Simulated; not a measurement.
**Ionisation potential and electron affinity of SnS (puckered)**

Aim: where the band edges of SnS (puckered) lie below the vacuum, level by level.

Program: an electronic-structure code. Level of theory: density functionals and G0W0, plane waves, PAW, Coulomb interaction cut off across the vacuum. Results are calculated unless marked as measured.

### 1. Set-up

The cell holds 8 atoms: 4 Sn and 4 S. Its edges and angles: a = 4.277 Å, b = 4.028 Å, c = 40.100 Å, α = 90.0°, β = 90.0°, γ = 90.0°. Regions: layer 1, 4 atoms (2 Sn and 2 S); layer 2, 4 atoms (2 Sn and 2 S). Vacuum lies along c.

The structure was relaxed with PBE-D3(BJ). The runs that relaxed it are not among those shown. The default PAW set here is soft_2. Its files were made with PBE. The Coulomb interaction is cut off across the vacuum.

### 2. PBE, 4×6×1 mesh

The cheap functional maps the bands first; the places of the edges decide which points the dearer methods must see.

This step: DFT, PBE, plane waves, PAW.

Input file input.yaml:

```yaml
crystal:
  lattice:
    - [4.2770633389, 0.0, 0.0]
    - [0.0, 4.027955396, 0.0]
    - [0.0, 0.0, 40.1]
  atoms:
    - { symbol: Sn, position: [0.1001419708, 0.25, 0.394526042] }
    - { symbol: Sn, position: [0.6049063369, 0.75, 0.4670840176] }
    - { symbol: S, position: [0.5171980031, 0.75, 0.4024525329] }
    - { symbol: S, position: [0.0182043658, 0.25, 0.4589668621] }
    - { symbol: Sn, position: [0.8998580292, 0.75, 0.605473958] }
    - { symbol: Sn, position: [0.3950936631, 0.25, 0.5329159824] }
    - { symbol: S, position: [0.4828019969, 0.25, 0.5975474671] }
    - { symbol: S, position: [0.9817956342, 0.75, 0.5410331379] }
  periodic: [true, true, false]
kpoints:
  mp_grid: { grid: [4, 6, 1] }
  band_path:
    path: [[0, 0, 0], [0.5, 0, 0], [0.5, 0.5, 0], [0, 0.5, 0], [0, 0, 0]]
    npoints: 10
hamiltonian:
  xc: pbe
scf:
  occupations: { method: fermi_dirac, width: 0.02 }
  n_extra_bands: 6
output:
  eigenvalues: true
  write_density: true
  write_potential: true
  elf: true
  volumetric_format: npy
```

Command:

```bash
$ dft run input.yaml --threads 3 --pin off --max-ram 92160MiB --backend cuda --events-out ev --progress --plain --runs-dir out --devices 1 --max-vram 13GiB  # rebuilt from the run's record
```

Numbers of over 12 decimals in the logs are rounded to 6 here.

The log of the run:

```text
scf.n_extra_bands = 6 over 40 filled bands (N_el = 80.0): the run solves 46 bands
GPUs: using 1 of 1 available (devices: 1).
Engine: dft, x86_64-unknown-linux-gnu
Pseudopotentials: kind: paw
Pseudopotential: Sn, paw, valence charge 14, recommended cutoff 420 eV (normal), Sn.paw
Pseudopotential: S, paw, valence charge 6, recommended cutoff 420 eV (normal), S.paw
Functional definition: PBE
  parameter kappa = 0.804
  parameter beta = 0.066725
  exchange = pbe_x(kappa = kappa, mu = beta*pi^2/3)
  correlation = pbe_c(beta = beta)
device memory: the entry about to start is reckoned to put 6.2 GiB on a device that reports 40.9 GiB free (of which the cap on the GPU budget leaves the run 13.0 GiB)
GPU FFT provider: cuFFT
GPU libraries: cuBLAS 13.8.2, cuFFT 12.4.0, cuSOLVER 12.3.4
Crystal: 8 atoms, lattice volume = 690.836 Å³
Basis set: ecut = 420 eV, 13477 PW (Γ)
Bands: 46, of which v1, the nominal top of the filled ones, is band 40 counted from 1 (39 counted from 0)
Symmetry: 4 space group operations
Space group: P21/m (ITA 11), of the structure as read, at distance tolerance 8.8e-5 Å
k-points: 12 of 24
Non-local potential: Sn, projectors of the file, l = 0: 2, l = 1: 2, l = 2: 2, l = 3: 2
Non-local potential: S, projectors of the file, l = 0: 2, l = 1: 2, l = 2: 2
PAW form: soft (Blöchl's): semilocal exchange-correlation on the pseudo side does not see the compensation charge
PAW one-centre angular grid: Sn, 590 points (default); XC on 64 Gauss nodes
PAW one-centre angular grid: S, 110 points (default); XC on 64 Gauss nodes
Initial density: superposition of atomic densities (neutral atoms: chi_scale 0, normalization atom), corrected by the library's trained network
Initial wavefunctions: pseudopotential atomic-orbital guess
GPU buffer pool allocated for 218700 grid points (all kernels)
GPU transforms: local potential and band sums: pruned to the plane-wave sphere, on 30×27×270
Functional: x = pbe(κ = 0.804, μ = 0.219515), c = pbe(β = 0.066725)
SCF iter   1: F=—  HF=-27708.540019 eV  |F-HF|=—  |Δ(HF+E_count)|=         —  Δρ=9.47e-4  dr2=1.66e-2  ethr=1.77e-3  ⟨swp⟩=14.1  Hψ=3323  notcnv=0
preconditioner: auto → Resta (q_TF=auto, 1.905 Å⁻¹)  ε∞=1.6  [insulator: Δε(μ)=1.082 eV  Ē_g=15.834 eV  σ=0.020 eV  W_gap=1.00  n_scr=80 (ndim 8)  ℏωp=12.6 eV  f_vac=0.690  D(μ)=0.00/eV (n_scr^D=0)  ε∞_Penn≈1.6  vacuum switching on, ρ_ref=1.8e-2 e/Å³]
SCF iter   2: F=—  HF=-27708.539834 eV  |F-HF|=—  |Δ(HF+E_count)|=   1.85e-4  Δρ=5.66e-4  dr2=2.12e-2  ethr=2.08e-5  ⟨swp⟩=5.4  Hψ=1681  notcnv=0  defer=20
SCF iter   3: F=—  HF=-27708.537883 eV  |F-HF|=—  |Δ(HF+E_count)|=   1.95e-3  Δρ=3.20e-4  dr2=2.96e-3  ethr=2.08e-5  ⟨swp⟩=3.5  Hψ=760  notcnv=0  defer=20
SCF iter   4: F=—  HF=-27708.537911 eV  |F-HF|=—  |Δ(HF+E_count)|=   2.78e-5  Δρ=1.48e-4  dr2=1.67e-4  ethr=3.70e-6  ⟨swp⟩=3.2  Hψ=782  notcnv=0  defer=20
SCF iter   5: F=—  HF=-27708.537955 eV  |F-HF|=—  |Δ(HF+E_count)|=   4.40e-5  Δρ=5.51e-5  dr2=2.26e-5  ethr=2.09e-7  ⟨swp⟩=3.2  Hψ=1187  notcnv=0  defer=20
SCF iter   6: F=—  HF=-27708.538430 eV  |F-HF|=—  |Δ(HF+E_count)|=   4.75e-4  Δρ=1.56e-5  dr2=1.27e-6  ethr=2.82e-8  ⟨swp⟩=3.1  Hψ=1140  notcnv=0  defer=20
SCF iter   7: F=-27708.538432 eV  HF=-27708.538432 eV  |F-HF|=6.86e-8  |Δ(HF+E_count)|=   1.79e-6  Δρ=3.78e-6  dr2=8.54e-8  ethr=1.25e-10  ⟨swp⟩=13.6  Hψ=2923  notcnv=0
SCF 1 converged in 7 iterations: F = -27708.538432 eV  dr2 = 8.54e-8
[...]
device memory: the entry about to start is reckoned to put 4.7 GiB on a device that reports 41.0 GiB free (of which the cap on the GPU budget leaves the run 13.0 GiB)
NSCF: frozen V_eff on 41 k-points
WARN: The output density's exchange-correlation potential varies sharply where the density is thin. Do not read a vacuum level from v_tot or v_xc, or from such a field of the output density. On a cell that repeats whose density bears no net charge and no dipole along the vacuum's axis use v_es (v_loc + v_h of the components); under efield.dipole_correction with no amplitude use v_es + v_field, which holds any externa [...]
SCF converged after 7 iterations
Free energy (F): -27708.538432 eV
Harris-Foulkes:  -27708.538432 eV  (|F-HF|=6.86e-8)
Internal energy: -27708.538432 eV  (E = F + TS)
E sigma→0 (E₀):  -27708.538432 eV
Fermi energy:    -3.831065 eV
--- Per-component energies (eV) ---
  E_band       = -1409.921272
  E_kinetic    = 1167.019803
  E_local      = -220055.778237  (includes V_loc(G=0)·N_el)
  E_nonlocal   = -16.528472
  E_hartree    = 109826.299953
  E_xc         = -1920.437416
  E_vxc        = -734.597369  (∫ρ·V_xc dr)
  E_paw        = -18935.366057  (= ΣΔE_a)
  E_vpaw       = -1422.644900  (= ΣTr[D̂ρ^β])
  E_aug_tail   = 0.000005  (compensation charges beyond the density's cutoff)
  E_ewald      = 102226.251990
  E_smearing   = -0.000000  (= −TS)
  E_closure    = -0.000000  (closes the sum)
  Σ components = -27708.538432   (vs F -27708.538432, Δ=0.00e0)
--- Band table (eV; the first three rows and the last of 12) ---
  k-point 0: bands = [... 36 lower, -6.3124, -6.2928, -4.9178, -4.7991, -3.1772, -1.8211 (-1.8211°), -1.3694 (-1.3694°), -1.2915 (-1.2915°), ... 2 higher]
  k-point 1: bands = [... 36 lower, -6.0517, -5.7182, -4.9587, -4.8701, -2.9492, -1.9751, -1.6667 (-1.6666°), -1.1573, ... 2 higher]
  k-point 2: bands = [... 36 lower, -5.6238, -5.3810, -5.0702, -4.7163, -3.2816, -2.5833, -2.2541, -2.0096, ... 2 higher]
  k-point 11: bands = [... 36 lower, -6.3722, -6.3722, -5.8810, -5.8810, -1.3391, -1.3391, -1.3007, -1.3007, ... 2 higher]
  ° read free of the cell's end (the report's vacuum.weakly_bound_levels)
```

Run time: 8.8 s. Hardware: 1 × NVIDIA H100 80GB HBM3 (shared by 6 runs) with 3 threads of AMD EPYC 7R13 (Zen 3), shared host; peak memory 1.2 GiB; 20 s of CPU time.

This step gave:

```
filled bands                    : 40
gap                             : 1.059 eV
valence top at                  : X
conduction bottom at            : k = (0.000, 0.350, 0.000)
least direct gap                : 1.395 eV
cell height                     : 40.1 Å
thickness between outer atoms   : 8.459 Å
ionisation potential (top face) : 4.367 eV
electron affinity (top face)    : 3.307 eV
```

The gap is indirect, with the least direct gap 0.34 eV higher.

The planar mean of the electrostatic potential energy oscillates, so the rows of the table below give means over windows of 1 Å about each position, cut where the curve ends. Its maxima inside the range that stand out by 2 % of the span (Å: eV): -2.8: -2.31, 0.0: -2.10, 2.8: -2.31. Its minima: -3.7: -10.9, -1.8: -11.0, 1.8: -11.0, 3.7: -10.9.

Planar mean of the electrostatic potential energy against height above the sheet's middle; means over each step:

```
height above the sheet's middle (Å)  planar mean of the electrostatic potential energy (eV)
                                 -9                                                 -1.3e-4
                                 -8                                                -0.00186
                                 -7                                                 -0.0279
                                 -6                                                  -0.426
                                 -5                                                   -4.48
                                 -4                                                   -9.67
                                 -3                                                   -4.34
                                 -2                                                   -8.61
                                 -1                                                   -7.40
                                  0                                                   -2.95
                                  1                                                   -7.40
                                  2                                                   -8.61
                                  3                                                   -4.34
                                  4                                                   -9.67
                                  5                                                   -4.48
                                  6                                                  -0.426
                                  7                                                 -0.0279
                                  8                                                -0.00186
                                  9                                                 -1.3e-4
```

### 3. HSE06, 4×6×1 mesh

HSE06 mixes in a quarter of exact exchange at short range. Exchange couples all pairs of k points, which makes a full band path dear, so levels are read on the mesh and at chosen points.

This step: DFT, HSE06, plane waves, PAW.

input.yaml, as its differences from that of step 2:

```diff
@@ -18,8 +18,14 @@
   band_path:
-    path: [[0, 0, 0], [0.5, 0, 0], [0.5, 0.5, 0], [0, 0.5, 0], [0, 0, 0]]
-    npoints: 10
+    path:
+      - [0.0, 0.0, 0.0]
+      - [0.5, 0.0, 0.0]
+      - [0.5, 0.5, 0.0]
+      - [0.0, 0.5, 0.0]
+      - [0.0, 0.35, 0.0]
+      - [0.45, 0.0, 0.0]
+    npoints: 1
 hamiltonian:
-  xc: pbe
+  xc: hse06
 scf:
-  occupations: { method: fermi_dirac, width: 0.02 }
+  occupations: { method: fixed }
   n_extra_bands: 6
@@ -27,5 +33 @@
   eigenvalues: true
-  write_density: true
-  write_potential: true
-  elf: true
-  volumetric_format: npy
```

The log of the run:

```text
[...]
GPUs: using 1 of 1 available (devices: 1).
[...]
davidson cushion auto → on  (no smearing: the cushion is to keep the highest requested band from converging to the state above it; pin scf.eigensolver.cushion to override)
[...]
GPU FFT provider: cuFFT
GPU libraries: cuBLAS 13.8.2, cuFFT 12.4.0, cuSOLVER 12.3.4
Crystal: 8 atoms, lattice volume = 690.836 Å³
Basis set: ecut = 420 eV, 13477 PW (Γ)
Bands: 46, of which v1, the nominal top of the filled ones, is band 40 counted from 1 (39 counted from 0)
[... 1 set-up line left out ...]
[...]
k-points: 12 of 24
[...]
GPU buffer pool allocated for 218700 grid points (all kernels)
[...]
SCF iter   1: F=—  HF=-27708.525334 eV  |F-HF|=—  |Δ(HF+E_count)|=         —  Δρ=1.17e-3  dr2=2.26e-2  ethr=1.77e-3  ⟨swp⟩=10.2  Hψ=2627  notcnv=0
[...]
NSCF: frozen V_eff on 6 k-points
hybrid SCF converged: 2 outer / 13 inner (+5 warm-up), last move |dexx| = 7.15e-6 eV, tail = 3.06e-7 eV
Stability not checked: this state was not tested for a lower state beside it, because the functional holds exact exchange (a hybrid, or Hartree-Fock), whose exchange loop this test does not read (fock_operator; see scf.lower_state_search)
Free energy (F): -27726.820375 eV
Frozen-core exchange: fock
[...]
Internal energy: -27726.820375 eV  (E = F + TS)
E sigma→0 (E₀):  -27726.820375 eV
Fermi energy:    -4.584768 eV
[...]
--- Band table (eV; the first three rows and the last of 12) ---
  k-point 0: bands = [... 36 lower, -6.9559, -6.9136, -5.4017, -5.2294, -2.9850, -1.5790, -1.0998, -1.0426, ... 2 higher]
  k-point 1: bands = [... 36 lower, -6.6354, -6.1919, -5.4386, -5.2725, -2.7346, -1.7352, -1.4062, -0.7916, ... 2 higher]
  k-point 2: bands = [... 36 lower, -6.1368, -5.8114, -5.5100, -5.0652, -3.1180, -2.3610, -1.9812, -1.7631, ... 2 higher]
  k-point 11: bands = [... 36 lower, -6.9966, -6.9966, -6.4619, -6.4619, -1.0353, -1.0353, -0.9806, -0.9806, ... 2 higher]
  the weakly bound empty levels are not read free of the cell's end (exact_exchange)
```

Elapsed: 55 s, on 1 × NVIDIA H100 80GB HBM3 (shared by 6 runs) with 3 threads; peak memory 2.1 GiB; 94 s of CPU time.

Numbers from this step:

```
gap                             : 1.442 eV
valence top at                  : X
conduction bottom at            : k = (0.000, 0.350, 0.000)
least direct gap                : 1.821 eV
cell height                     : 40.1 Å
thickness between outer atoms   : 8.459 Å
ionisation potential (top face) : 4.585 eV
electron affinity (top face)    : 3.143 eV
exact-exchange fraction         : 0.25
```

The gap stands +0.38 eV against PBE.

### 4. G0W0@PBE, 594 bands, 6×6×1 mesh

Now the one-shot GW correction: screening in the RPA, then the self-energy of the levels asked for.

This step: G0W0 on PBE, plane waves, PAW.

input.yaml, as its differences from that of step 3:

```diff
@@ -16,18 +16,12 @@
 kpoints:
-  mp_grid: { grid: [4, 6, 1] }
-  band_path:
-    path:
-      - [0.0, 0.0, 0.0]
-      - [0.5, 0.0, 0.0]
-      - [0.5, 0.5, 0.0]
-      - [0.0, 0.5, 0.0]
-      - [0.0, 0.35, 0.0]
-      - [0.45, 0.0, 0.0]
-    npoints: 1
+  mp_grid: { grid: [6, 6, 1] }
 hamiltonian:
-  xc: hse06
+  xc: pbe
 scf:
   occupations: { method: fixed }
-  n_extra_bands: 6
-output:
-  eigenvalues: true
+gw:
+  n_empty_bands: 554
+  ecut_chi: 50
+  qp_bands: [v2, c2]
+  qp_kpoints: band_edges
+  screening: { model: contour_deformation }
```

The log of the run:

```text
GPUs: using 1 of 1 available (devices: 1).
[...]
GPU FFT provider: cuFFT
GPU libraries: cuBLAS 13.8.2, cuFFT 12.4.0, cuSOLVER 12.3.4
Crystal: 8 atoms, lattice volume = 690.836 Å³
Basis set: ecut = 420 eV, 13477 PW (Γ)
Bands: 48, of which v1, the nominal top of the filled ones, is band 40 counted from 1 (39 counted from 0)
[... 1 set-up line left out ...]
[...]
k-points: 16 of 36
[...]
1    42     -1.9773    -8.6708    -3.3652   -12.4963  0.7467    -1.5100    -1.5170  root
[...]
12    39     -4.8769   -15.4204     1.0941   -14.1616  0.7351    -5.0423    -5.0416  root
    12    40     -4.3684   -15.7268     0.4805   -15.2424  0.7483    -4.3722    -4.3722  root
    12    41     -2.8910    -8.8859    -2.9278   -12.2262  0.7585    -2.4742    -2.4785  root
    12    42     -2.7150    -8.7942    -2.9924   -12.2379  0.7533    -2.2581    -2.2637  root
[key lines of the parts left out:]
SCF converged after 8 iterations
Free energy (F): -27708.527600 eV
Fermi energy:    -4.368361 eV
```

It took 84 s on 1 × NVIDIA H100 80GB HBM3 (shared by 6 runs) with 3 threads; peak memory 4.1 GiB.

Numbers from this step:

```
bands summed                                 : 594
plane waves in the screening matrix          : 599
G0W0 gap on the mesh                         : 1.467 eV
k of the valence top                         : -0.5, 0, 0
k of the conduction bottom                   : 0, 0.3333, 0
starting gap on the mesh                     : 1.085 eV
least direct G0W0 gap on the computed points : 1.894 eV
```

The gap on the mesh goes from 1.08 eV to 1.47 eV, a correction of +0.38 eV. Between the two edge states, bare exchange in place of the xc potential would open the gap by 3.85 eV, and correlation takes back 3.47 eV. The start differs from the 1.06 eV found before because this mesh misses an edge.

### 5. G0W0@PBE, 1379 bands, 6×6×1 mesh

Bands and screening cutoff are moved together, since each hides the error of the other.

input.yaml, as its differences from that of step 4:

```diff
@@ -21,5 +21,6 @@
   occupations: { method: fixed }
+  convergence: { dr2_threshold: 1.0e-10 }
 gw:
-  n_empty_bands: 554
-  ecut_chi: 50
+  n_empty_bands: 1339
+  ecut_chi: 90.0
   qp_bands: [v2, c2]
```

The log of the run:

```text
GPUs: using 1 of 1 available (devices: 1).
[...]
GPU FFT provider: cuFFT
GPU libraries: cuBLAS 13.8.2, cuFFT 12.4.0, cuSOLVER 12.3.4
Crystal: 8 atoms, lattice volume = 690.836 Å³
Basis set: ecut = 420 eV, 13477 PW (Γ)
Bands: 48, of which v1, the nominal top of the filled ones, is band 40 counted from 1 (39 counted from 0)
[... 1 set-up line left out ...]
[...]
k-points: 16 of 36
[...]
1    42     -1.9773    -8.6709    -3.5781   -12.4964  0.7437    -1.7281    -1.7299  root
[...]
12    39     -4.8770   -15.4204     0.8320   -14.1616  0.7306    -5.3089    -5.3038  root
    12    40     -4.3684   -15.7267     0.1663   -15.2424  0.7439    -4.6887    -4.6864  root
    12    41     -2.8910    -8.8859    -3.1441   -12.2262  0.7558    -2.6939    -2.6948  root
    12    42     -2.7150    -8.7942    -3.1995   -12.2379  0.7505    -2.4693    -2.4708  root
[key lines of the parts left out:]
SCF converged after 10 iterations
Free energy (F): -27708.527600 eV
Fermi energy:    -4.368401 eV
```

Run time: 4.2 min. Hardware: 1 × NVIDIA H100 80GB HBM3 (shared by 6 runs) with 3 threads; peak memory 11 GiB; 6.9 min of CPU time.

This step gave:

```
bands summed                                 : 1379
plane waves in the screening matrix          : 1335
G0W0 gap on the mesh                         : 1.592 eV
k of the valence top                         : -0.5, 0, 0
k of the conduction bottom                   : 0, 0.3333, 0
starting gap on the mesh                     : 1.085 eV
least direct G0W0 gap on the computed points : 1.992 eV
```

Against the run with 6×6×1 mesh, 554 empty bands, screening to 50 eV, the gap moves by +0.12 eV.

### 6. Edges on one scale

Energies in eV below the vacuum level of the top face. Times are wall times on 1 × NVIDIA H100 80GB HBM3 (shared by 6 runs) with 3 threads of AMD EPYC 7R13 (Zen 3), shared host, good to a factor of about two.

```
               level   mesh  ionisation potential  electron affinity  difference     time
                 PBE  4×6×1                  4.37               3.31        1.06    8.8 s
               HSE06  4×6×1                  4.58               3.14        1.44     55 s
 G0W0@PBE, 594 bands  6×6×1                  4.37               2.90        1.47     84 s
G0W0@PBE, 1379 bands  6×6×1                  4.69               3.09        1.59  4.2 min
```

### 7. What came out

```
PBE                                            : IP 4.37 eV, EA 3.31 eV
HSE06                                          : IP 4.58 eV, EA 3.14 eV
G0W0@PBE, 1379 bands (short of the band limit) : IP 4.69 eV, EA 3.09 eV
estimated G0W0 limit                           : IP 4.92 eV, EA 3.24 eV
known limits                                   : not at the basis limit; coarse mesh for a sheet; no spin-orbit coupling
```

From 594 to 1379 bands the ionisation potential grows by +0.31 eV while the gap changes by +0.12 eV. A line in one over the bands estimates limits of 4.92 eV and 3.24 eV. Absolute G0W0 levels, the valence edge above all, usually converge more slowly with bands than the gap, and all values hold for this one mesh. The mesh in the plane is coarse for a sheet; gap and any exciton binding can still move on denser ones. The many-body steps are scalar-relativistic: spin-orbit coupling is not in them.

[Paths, hosts, dates, memory and timing lines, banners, echoed tables and standing remarks are left out of the program output.]

[Logs are printed without paths, hosts, clocks, repeated set-up lines and the standing remarks that a program may print on its own settings, such as how far it seeks lower states.]

[Runs of the session that timed out or met a known fault of the program may be left out.]

[Cells called generated may have been cut or substituted from an entry of the Crystallography Open Database or the Materials Project.]

[Hosts, paths, dates, database ids (printed as entryN), source tags and the programs' standing remarks are cut or masked in the printed files.]
